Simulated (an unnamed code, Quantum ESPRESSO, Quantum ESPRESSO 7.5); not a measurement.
# Band edges of honeycomb InP, 1 layer under strain

How do the band edges of honeycomb InP, 1 layer move against the vacuum when the sheet is stretched?

Main program and level: Quantum ESPRESSO 7.5; plane-wave DFT, PBE, GBRV ultrasoft pseudopotentials (geometry by the unnamed code with PAW datasets; geometry under PBE).

### 1. The structure

The cell holds 2 atoms: 1 P and 1 In. Cell: a = 4.250 Å, b = 4.250 Å, c = 15.500 Å, α = 90.0°, β = 90.0°, γ = 120.0°. It derives from InP. Vacuum lies along c.

This sheet is a model structure: its symmetry is held, and its stability is not tested here.

### 2. Relaxation with the unnamed code

A relaxation in the unnamed code fixes the structure of this slab for the runs on it.

Input file input.yaml:

```yaml
crystal:
  lattice:
    - [4.25, 0.0, 0.0]
    - [-2.125, 3.6806079661, 0.0]
    - [0.0, 0.0, 15.5]
  atoms:
    - { symbol: P, position: [0.6666666667, 0.3333333333, 0.4838709677] }
    - { symbol: In, position: [0.3333333333, 0.6666666667, 0.5161290323] }
kpoints:
  mp_grid: { grid: [6, 6, 1] }
hamiltonian:
  xc: pbe
scf:
  occupations: { method: fermi_dirac, width: 0.05 }
  convergence: { dr2_threshold: 1.0e-08 }
efield:
  axis: 3
  dipole_correction: true
  ramp_position: 0.97
  ramp_width: 0.04
relax:
  f_tol: 0.01
  cell: { fix: [c, alpha, beta] }
output:
  write_potential: true
  write_density: true
  volumetric_format: npy
```

Run with:

```sh
$ dft run input.yaml --threads 2 --pin off --max-ram 4096MiB --backend cpu --events-out ev --progress --plain --runs-dir out
```

Numbers of over 12 decimals in the logs are rounded to 6 here.

Log:

```text
Warning: relax.cell: scf.convergence.dr2_threshold = 1e-8 eV is looser than the 2e-10 eV advised for a relaxation that steers and ends on the stress (1e-10 eV for each atom of the cell: 2). What an SCF threshold leaves in a stress goes as its square root, and in the free energy as the threshold itself, and one threshold admits the most on a small cell: [figures from the program's tests cut] Set scf.convergence.dr2_threshold to 2e-10 eV or tighter. The threshold is an SCF's pass mark: one that does not reach it within its budget of iterations ends unconverged, or closes short of it on a stop that the run arms, and scf.convergence.dr2_threshold's page says what that costs each kind of run
Engine: dft, aarch64-unknown-linux-gnu
Pseudopotentials: kind: paw
Pseudopotential: P, paw, valence charge 5, recommended cutoff 420 eV (normal), P.paw
Pseudopotential: In, paw, valence charge 13, recommended cutoff 420 eV (normal), In.paw
Functional definition: PBE
  parameter kappa = 0.804
  parameter beta = 0.066725
  exchange = pbe_x(kappa = kappa, mu = beta*pi^2/3)
  correlation = pbe_c(beta = beta)
Crystal: 2 atoms, lattice volume = 242.460 Å³
Basis set: ecut = 420 eV, 4725 PW (Γ), exchange–correlation on 60×60×216 points (8 copies of the dense FFT grid, shifted against one another)
Bands: 13, of which v1, the nominal top of the filled ones, is band 9 counted from 1 (8 counted from 0)
Symmetry: 6 space group operations
Space group: P3m1 (ITA 156), of the structure as read, at distance tolerance 6.2e-5 Å
k-points: 7 of 36 (time reversal used)
Non-local potential: P, projectors of the file, l = 0: 2, l = 1: 2, l = 2: 2
Non-local potential: In, projectors of the file, l = 0: 2, l = 1: 2, l = 2: 2, l = 3: 2
PAW form: soft (Blöchl's): semilocal exchange-correlation on the pseudo side does not see the compensation charge
PAW one-centre angular grid: P, 110 points (default); XC on 64 Gauss nodes
PAW one-centre angular grid: In, 590 points (default); XC on 64 Gauss nodes
Initial density: superposition of atomic densities (neutral atoms: chi_scale 0, normalization atom), corrected by the library's trained network
Initial wavefunctions: pseudopotential atomic-orbital guess
Functional: x = pbe(κ = 0.804, μ = 0.219515), c = pbe(β = 0.066725)
SCF iter   1: F=—  HF=-6353.123513 eV  |F-HF|=—  |Δ(HF+E_count)|=         —  Δρ=1.91e-3  dr2=1.49e-2  ethr=1.77e-3  p=0.078 e·Å  D=5.79e-2 V/Å  ΔV_dip=-0.90 eV  dr2_dipole=2.25e-5  V_vac-E_F(+/−)=4.21/5.11 eV  ⟨swp⟩=7.4  Hψ=683  notcnv=0
efield: sawtooth ramp at fractional position 0.9700 (set: `efield.ramp_position`, or a place that a band, a saddle search or an elastic batch's reference lends), width 0.0400; the density the first Hamiltonian is built on has a dipole p = 0.078 e·Å; the dipole correction subtracts the counter field D = 5.79e-2 V/Å, which shifts the + side's vacuum level by -0.90 eV against the − side's; the planar-averaged density in the ramp window peaks in size at 2.1e-5 e/Å³
preconditioner: auto → Resta (q_TF=auto, 1.769 Å⁻¹)  ε∞=1.5  [insulator: Δε(μ)=0.883 eV  Ē_g=13.795 eV  σ=0.050 eV  W_gap=1.00  n_scr=26 (ndim 8)  ℏωp=10.1 eV  f_vac=0.691  D(μ)=0.00/eV (n_scr^D=0)  ε∞_Penn≈1.5  vacuum switching on, ρ_ref=1.4e-2 e/Å³]
SCF iter   2: F=—  HF=-6353.123752 eV  |F-HF|=—  |Δ(HF+E_count)|=   2.39e-4  Δρ=7.08e-4  dr2=1.86e-3  ethr=8.28e-5  p=0.082 e·Å  D=6.10e-2 V/Å  ΔV_dip=-0.95 eV  dr2_dipole=2.64e-5  V_vac-E_F(+/−)=4.21/5.15 eV  ⟨swp⟩=2.9  Hψ=238  notcnv=0
SCF iter   3: F=—  HF=-6353.124940 eV  |F-HF|=—  |Δ(HF+E_count)|=   1.19e-3  Δρ=3.03e-4  dr2=5.13e-4  ethr=1.03e-5  p=0.087 e·Å  D=6.47e-2 V/Å  ΔV_dip=-1.00 eV  dr2_dipole=3.79e-5  V_vac-E_F(+/−)=4.16/5.16 eV  ⟨swp⟩=3.1  Hψ=181  notcnv=0
SCF iter   4: F=—  HF=-6353.125172 eV  |F-HF|=—  |Δ(HF+E_count)|=   2.32e-4  Δρ=1.65e-4  dr2=2.72e-4  ethr=2.85e-6  p=0.083 e·Å  D=6.20e-2 V/Å  ΔV_dip=-0.96 eV  dr2_dipole=4.99e-5  V_vac-E_F(+/−)=4.19/5.15 eV  ⟨swp⟩=3.3  Hψ=183  notcnv=0
SCF iter   5: F=—  HF=-6353.125156 eV  |F-HF|=—  |Δ(HF+E_count)|=   1.65e-5  Δρ=4.00e-5  dr2=4.81e-6  ethr=1.51e-6  p=0.086 e·Å  D=6.39e-2 V/Å  ΔV_dip=-0.99 eV  dr2_dipole=8.53e-8  V_vac-E_F(+/−)=4.17/5.16 eV  ⟨swp⟩=2.6  Hψ=141  notcnv=0
SCF iter   6: F=—  HF=-6353.125124 eV  |F-HF|=—  |Δ(HF+E_count)|=   3.17e-5  Δρ=1.40e-5  dr2=4.30e-7  ethr=2.67e-8  p=0.085 e·Å  D=6.38e-2 V/Å  ΔV_dip=-0.99 eV  dr2_dipole=1.39e-10  V_vac-E_F(+/−)=4.17/5.16 eV  ⟨swp⟩=2.6  Hψ=147  notcnv=0
SCF iter   7: F=—  HF=-6353.125125 eV  |F-HF|=—  |Δ(HF+E_count)|=   1.13e-6  Δρ=2.70e-6  dr2=1.95e-8  ethr=2.39e-9  p=0.085 e·Å  D=6.37e-2 V/Å  ΔV_dip=-0.99 eV  dr2_dipole=1.26e-9  V_vac-E_F(+/−)=4.17/5.15 eV  ⟨swp⟩=2.1  Hψ=132  notcnv=0
SCF iter   8: F=-6353.125125 eV  HF=-6353.125125 eV  |F-HF|=1.61e-9  |Δ(HF+E_count)|=   3.56e-8  Δρ=5.89e-7  dr2=7.87e-10  ethr=5.56e-11  p=0.085 e·Å  D=6.37e-2 V/Å  ΔV_dip=-0.99 eV  dr2_dipole=5.51e-13  V_vac-E_F(+/−)=4.17/5.15 eV  ⟨swp⟩=9.3  Hψ=570  notcnv=0
SCF 1 converged in 8 iterations: F = -6353.125125 eV  dr2 = 7.87e-10
  greatest PAW one-centre occupation: 0.982 electrons in one spin orbital (limit 2), on the In atom at site 1 (counted from 0), in its partial waves of l = 2
relax step   1: F+E_penalty+E_count = -6353.12512514 eV  Δ(F+E_penalty+E_count) = +0.000e0 eV  max|allowed force component| = 3.931e-2 eV/Å  Δτ_max = 0.0000 Å  P = -0.223 GPa  Ω = 242.460 Å³  fix = [c, alpha, beta]  reactions: c -0.012 GPa  (8 SCF iters, accepted)
Crystal: 2 atoms, lattice volume = 239.749 Å³
Basis set: ecut = 420 eV, 4641 PW (Γ), exchange–correlation on 60×60×216 points (8 copies of the dense FFT grid, shifted against one another)
Initial density: handed on by an earlier stage of this run
Initial wavefunctions: those handed on with the density
iter 1 solved again at ethr=4.27e-6 eV; its pass at ethr=3.10e-3 eV (dr2=7.69e-4 eV) is discarded
SCF iter   1: F=—  HF=-6353.128895 eV  |F-HF|=—  |Δ(HF+E_count)|=         —  Δρ=3.73e-4  dr2=8.61e-4  ethr=4.27e-6  p=0.084 e·Å  D=6.37e-2 V/Å  ΔV_dip=-0.99 eV  dr2_dipole=3.01e-5  V_vac-E_F(+/−)=4.16/5.14 eV  ⟨swp⟩=2.6  Hψ=746  notcnv=0
[...]
Crystal: 2 atoms, lattice volume = 239.085 Å³
Basis set: ecut = 420 eV, 4629 PW (Γ), exchange–correlation on 60×60×216 points (8 copies of the dense FFT grid, shifted against one another)
iter 1 solved again at ethr=3.09e-7 eV; its pass at ethr=3.10e-3 eV (dr2=5.55e-5 eV) is discarded
SCF iter   1: F=—  HF=-6353.128859 eV  |F-HF|=—  |Δ(HF+E_count)|=         —  Δρ=1.11e-4  dr2=6.41e-5  ethr=3.09e-7  p=0.085 e·Å  D=6.47e-2 V/Å  ΔV_dip=-1.00 eV  dr2_dipole=4.12e-7  V_vac-E_F(+/−)=4.11/5.11 eV  ⟨swp⟩=3.6  Hψ=732  notcnv=0
efield: sawtooth ramp at fractional position 0.9700 (set: `efield.ramp_position`, or a place that a band, a saddle search or an elastic batch's reference lends), width 0.0400; the density the first Hamiltonian is built on has a dipole p = 0.085 e·Å; the dipole correction subtracts the counter field D = 6.47e-2 V/Å, which shifts the + side's vacuum level by -1.00 eV against the − side's; the planar-averaged density in the ramp window peaks in size at 2.5e-7 e/Å³
preconditioner: auto → Resta (q_TF=auto, 1.773 Å⁻¹)  ε∞=1.5  [insulator: Δε(μ)=1.057 eV  Ē_g=13.839 eV  σ=0.050 eV  W_gap=1.00  n_scr=26 (ndim 8)  ℏωp=10.2 eV  f_vac=0.691  D(μ)=0.00/eV (n_scr^D=0)  ε∞_Penn≈1.5  vacuum switching on, ρ_ref=1.4e-2 e/Å³]
SCF iter   2: F=—  HF=-6353.128846 eV  |F-HF|=—  |Δ(HF+E_count)|=   1.29e-5  Δρ=4.22e-5  dr2=1.12e-5  ethr=3.09e-7  p=0.086 e·Å  D=6.49e-2 V/Å  ΔV_dip=-1.01 eV  dr2_dipole=2.21e-6  V_vac-E_F(+/−)=4.10/5.11 eV  ⟨swp⟩=2.4  Hψ=134  notcnv=0
SCF iter   3: F=—  HF=-6353.128845 eV  |F-HF|=—  |Δ(HF+E_count)|=   9.70e-7  Δρ=2.18e-5  dr2=2.18e-6  ethr=6.21e-8  p=0.085 e·Å  D=6.44e-2 V/Å  ΔV_dip=-1.00 eV  dr2_dipole=2.37e-7  V_vac-E_F(+/−)=4.11/5.10 eV  ⟨swp⟩=2.4  Hψ=121  notcnv=0
SCF iter   4: F=—  HF=-6353.128802 eV  |F-HF|=—  |Δ(HF+E_count)|=   4.35e-5  Δρ=1.04e-5  dr2=2.72e-7  ethr=1.21e-8  p=0.085 e·Å  D=6.45e-2 V/Å  ΔV_dip=-1.00 eV  dr2_dipole=2.49e-9  V_vac-E_F(+/−)=4.10/5.10 eV  ⟨swp⟩=2.1  Hψ=110  notcnv=0
SCF iter   5: F=—  HF=-6353.128802 eV  |F-HF|=—  |Δ(HF+E_count)|=   6.86e-8  Δρ=2.83e-6  dr2=1.93e-8  ethr=1.51e-9  p=0.085 e·Å  D=6.45e-2 V/Å  ΔV_dip=-1.00 eV  dr2_dipole=3.72e-10  V_vac-E_F(+/−)=4.10/5.10 eV  ⟨swp⟩=2.4  Hψ=130  notcnv=0
SCF iter   6: F=-6353.128802 eV  HF=-6353.128802 eV  |F-HF|=4.55e-10  |Δ(HF+E_count)|=   1.39e-8  Δρ=4.07e-7  dr2=5.33e-10  ethr=5.56e-11  p=0.085 e·Å  D=6.45e-2 V/Å  ΔV_dip=-1.00 eV  dr2_dipole=6.93e-12  V_vac-E_F(+/−)=4.10/5.10 eV  ⟨swp⟩=9.4  Hψ=573  notcnv=0
SCF 3 converged in 6 iterations: F = -6353.128802 eV  dr2 = 5.33e-10
relax step   3: F+E_penalty+E_count = -6353.12880194 eV  Δ(F+E_penalty+E_count) = -1.942e-4 eV  max|allowed force component| = 1.547e-3 eV/Å  Δτ_max = 0.0015 Å  P = +0.002 GPa  Ω = 239.085 Å³  energy of the carried Pulay correction = +1.608e-4 eV  fix = [c, alpha, beta]  reactions: c +0.000 GPa  (6 SCF iters, accepted)
Initial wavefunctions: pseudopotential atomic-orbital guess (no wavefunctions were taken with the density)
iter 1 solved again at ethr=1.16e-7 eV; its pass at ethr=3.10e-3 eV (dr2=2.09e-5 eV) is discarded
SCF iter   1: F=—  HF=-6353.128695 eV  |F-HF|=—  |Δ(HF+E_count)|=         —  Δρ=9.67e-6  dr2=3.94e-8  ethr=1.16e-7  p=0.085 e·Å  D=6.45e-2 V/Å  ΔV_dip=-1.00 eV  dr2_dipole=3.78e-12  V_vac-E_F(+/−)=4.10/5.10 eV  ⟨swp⟩=4.6  Hψ=1012  notcnv=0
efield: sawtooth ramp at fractional position 0.9700 (set: `efield.ramp_position`, or a place that a band, a saddle search or an elastic batch's reference lends), width 0.0400; the density the first Hamiltonian is built on has a dipole p = 0.085 e·Å; the dipole correction subtracts the counter field D = 6.45e-2 V/Å, which shifts the + side's vacuum level by -1.00 eV against the − side's; the planar-averaged density in the ramp window peaks in size at 2.5e-7 e/Å³
SCF iter   2: F=—  HF=-6353.128653 eV  |F-HF|=—  |Δ(HF+E_count)|=   4.15e-5  Δρ=4.43e-6  dr2=8.09e-9  ethr=5.56e-11  p=0.085 e·Å  D=6.45e-2 V/Å  ΔV_dip=-1.00 eV  dr2_dipole=2.91e-12  V_vac-E_F(+/−)=4.10/5.10 eV  ⟨swp⟩=10.9  Hψ=834  notcnv=0
SCF iter   3: F=-6353.128653 eV  HF=-6353.128653 eV  |F-HF|=7.19e-10  |Δ(HF+E_count)|=   1.33e-8  Δρ=9.90e-7  dr2=3.99e-10  ethr=4.49e-11  p=0.085 e·Å  D=6.45e-2 V/Å  ΔV_dip=-1.00 eV  dr2_dipole=1.32e-12  V_vac-E_F(+/−)=4.10/5.10 eV  ⟨swp⟩=6.0  Hψ=543  notcnv=0
SCF 4 converged in 3 iterations: F = -6353.128653 eV  dr2 = 3.99e-10
relax step   4: F+E_penalty+E_count = -6353.12865321 eV  Δ(F+E_penalty+E_count) = +1.487e-4 eV  max|allowed force component| = 1.513e-3 eV/Å  Δτ_max = 0.0000 Å  P = +0.002 GPa  Ω = 239.085 Å³  fix = [c, alpha, beta]  reactions: c -0.000 GPa  stress off target by 2.90e-3 GPa on what of the cell is left free  SCF on the basis re-selected at this cell (its energy is not comparable with the rows above)  (3 SCF iters)
basis re-selected at this cell: Δ(F+E_penalty+E_count) = +1.487e-4 eV, ΔP = -0.000 GPa vs the last step (what re-selecting the basis moved, of the pressure what is left beyond the Pulay correction that the steps carried, after the strain that the cell walked since its last selection, with what the two solves' SCF thresholds leave and, on support functions, any second-order correction that the steps lacked; it is no m [...]
SCF converged after 3 iterations
Free energy (F): -6353.128653 eV
Harris-Foulkes:  -6353.128653 eV  (|F-HF|=7.19e-10)
Internal energy: -6353.128651 eV  (E = F + TS)
E sigma→0 (E₀):  -6353.128652 eV
Entropy (-TS):   -0.000002 eV (-0.001 meV/atom)
Fermi energy:    -2.132368 eV
Dipole field:    D = 0.064533 V/Å  (p = 0.085265 e·Å, saw-weighted, corrected)
Work function:   Φ+ = 4.1035 eV   Φ− = 5.1038 eV
Levels:          The Fermi level and band energies are counted from a zero that moves with the ramp; work functions are not
--- Per-component energies (eV) ---
  E_band       = -218.648753
  E_kinetic    = 310.681781
  E_local      = -5048.045103  (includes V_loc(G=0)·N_el)
  E_nonlocal   = 400.988720
  E_hartree    = 2293.312060
  E_xc         = -275.255316
  E_vxc        = -157.883096  (∫ρ·V_xc dr)
  E_paw        = -4724.144576  (= ΣΔE_a)
  E_vpaw       = -310.711847  (= ΣTr[D̂ρ^β])
  E_aug_tail   = 0.000029  (compensation charges beyond the density's cutoff)
  E_efield     = 0.002751  (sawtooth field / dipole correction)
  E_vefield    = -0.303146  (∫n·V_field dr)
  E_ewald      = 689.331003
  E_smearing   = -0.000002  (= −TS)
  E_closure    = -0.000000  (closes the sum)
  Σ components = -6353.128653   (vs F -6353.128653, Δ=0.00e0)
--- Forces (eV/Å), atoms counted from 1 ---
  atom   1  P      0.00000000    -0.00000000     0.00151228
  atom   2  In     0.00000000     0.00000000    -0.00151313
  max |Σ_I F_I| component: 8.51e-7 eV/Å
--- Stress (GPa, compression-positive) ---
        0.002905       0.000000      -0.000000
        0.000000       0.002905       0.000000
       -0.000000       0.000000      -0.000449
  P = ⅓ Tr σ = 0.0018 GPa (0.018 kbar)
--- Band table (eV; the first three rows and the last of 7) ---
  k-point 0: bands = [... 5 lower, -12.7379, -4.6309, -2.8815, -2.8815, -1.6220, 0.8556, 2.2719, 2.2719]
  k-point 1: bands = [... 5 lower, -12.5080, -5.0639, -3.9665, -3.2839, -0.4338, 1.0214, 2.1265, 2.6384]
  k-point 2: bands = [... 5 lower, -11.9073, -6.8875, -3.9080, -3.5001, -0.3511, 0.5415, 2.6408, 3.5972]
  k-point 6: bands = [... 5 lower, -11.2269, -7.8138, -5.5228, -2.6788, -0.5394, 2.7322, 2.7325, 4.0860]
--- Relaxed structure (3 steps of the walk, 3 accepted, 1 SCFs on fresh bases) ---
  F+E_penalty+E_count = -6353.12865321 eV   max|allowed force component| = 1.513e-3 eV/Å   (the final SCF, on the basis selected at the relaxed cell)
  cell:  # Å, volume = 239.0851 Å³
    - [4.220318, 0, 0]
    - [-2.110159, 3.654902, 0]
    - [0, 0, 15.5]
  atoms:
    - { symbol: P, position: [0.666667, 0.333333, 0.483929] }
    - { symbol: In, position: [0.333333, 0.666667, 0.516071] }
```

Run time: 4.2 s. Hardware: 2 threads of Arm Neoverse V2, shared host; peak memory 0.4 GiB.

The steps of the relaxation:

```tsv
step	energy less that of the first step (eV)	largest force component (eV/Å)	pressure (GPa)	volume (Å³)
1	0.0000	0.0393	-0.22	242.46
2	-0.0035	0.0137	-0.05	239.75
3	-0.0037	0.0015	0.00	239.09
4*	-0.0035	0.0015	0.00	239.09
```

Relaxation steps marked * repeat the geometry before them on a plane-wave basis chosen anew for their cell, so energy and pressure can jump there.

Forces are held to the 6 operations that the run works with; a distortion that breaks them can't arise in this run.

```tsv
cell as run	before	after	change
a (Å)	4.250	4.220	-0.7 %
b (Å)	4.250	4.220	-0.7 %
```

Final coordinates:

```cif
data_structure
_symmetry_space_group_name_H-M 'P 1'
_symmetry_Int_Tables_number 1
_cell_length_a 4.2203
_cell_length_b 4.2203
_cell_length_c 15.5000
_cell_angle_alpha 90.000
_cell_angle_beta 90.000
_cell_angle_gamma 120.000
_cell_volume 239.09
loop_
_atom_site_label
_atom_site_type_symbol
_atom_site_fract_x
_atom_site_fract_y
_atom_site_fract_z
_atom_site_occupancy
P1 P 0.66667 0.33333 0.48393 1
In2 In 0.33333 0.66667 0.51607 1
```

Numbers from this step:

```
free energy                                                      : -6353.1287 eV
Fermi energy                                                     : -2.132 eV
gap by band count                                                : 1.057 eV
symmetry operations                                              : 6
dipole along the normal                                          : 0.08527 e·Å
vacuum level at the upper face over a Fermi level inside the gap : 4.104 eV
vacuum level at the lower face over a Fermi level inside the gap : 5.104 eV
```

[end of part 1 of 2]

[Logs are printed without paths, hosts, clocks, repeated set-up lines and the standing remarks that a program may print on its own settings, such as how far it seeks lower states.]

[Hosts, paths, dates, database ids (printed as entryN), source tags and the programs' standing remarks are cut or masked in the printed files.]

[Maps of the electrostatic potential energy from the unnamed code leave out the sawtooth potential of an applied field or a dipole correction, so their vacuum need not be flat; planar profiles and work functions include it.]
